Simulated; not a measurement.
Records of electronic-structure calculations. Some values are withheld and marked by numbers in brackets.

### Ta wire along [100], 21 atoms a period: bands along the axis

The cell holds 21 atoms: 21 Ta. Cell: a = 16.760 Å, b = 16.760 Å, c = 3.203 Å, α = 90.0°, β = 90.0°, γ = 90.0°. Vacuum lies along a and b. The structure's axis is c.

| Quantity | Value |
| --- | --- |
| method | DFT PBE, plane waves, PAW; relaxation of a wire's period; PAW set soft_1 (and 1 further level or step) |
| program | unnamed code |
| settings of one run | cutoff 420 eV, 1×1×25 k-mesh, Fermi-Dirac occupations, smearing width 0.05 eV, PAW set soft 1 |
| cost | 2 runs, 10 min in all on 4 threads of Intel Xeon Platinum 8259CL at 2.50GHz (Skylake/Cascade Lake), shared host (the runs of this entry) |
| notes | Values taken over the cell’s volume include its vacuum. Spin-orbit coupling is left out. Spin-orbit coupling is left out, which matters for the bands of heavy atoms. |
| cell length, PBE | 3.203 Å |
| ballistic conductance by band crossings, a lower bound, PBE | [1] |

Fill in the bracketed values.

[1] ballistic conductance by band crossings, a lower bound, PBE (Ta wire along [100], 21 atoms a period): 24 G₀. Under PBE the cell's length is 3.20 Å, and the bands cross the Fermi level 24 times between Γ and Z, which gives a perfect wire at least 24 G₀ (opposite crossings within one step of the path cancel in such a count).

[Hosts, paths, dates, database ids (printed as entryN), source tags and the programs' standing remarks are cut or masked in the printed files.]
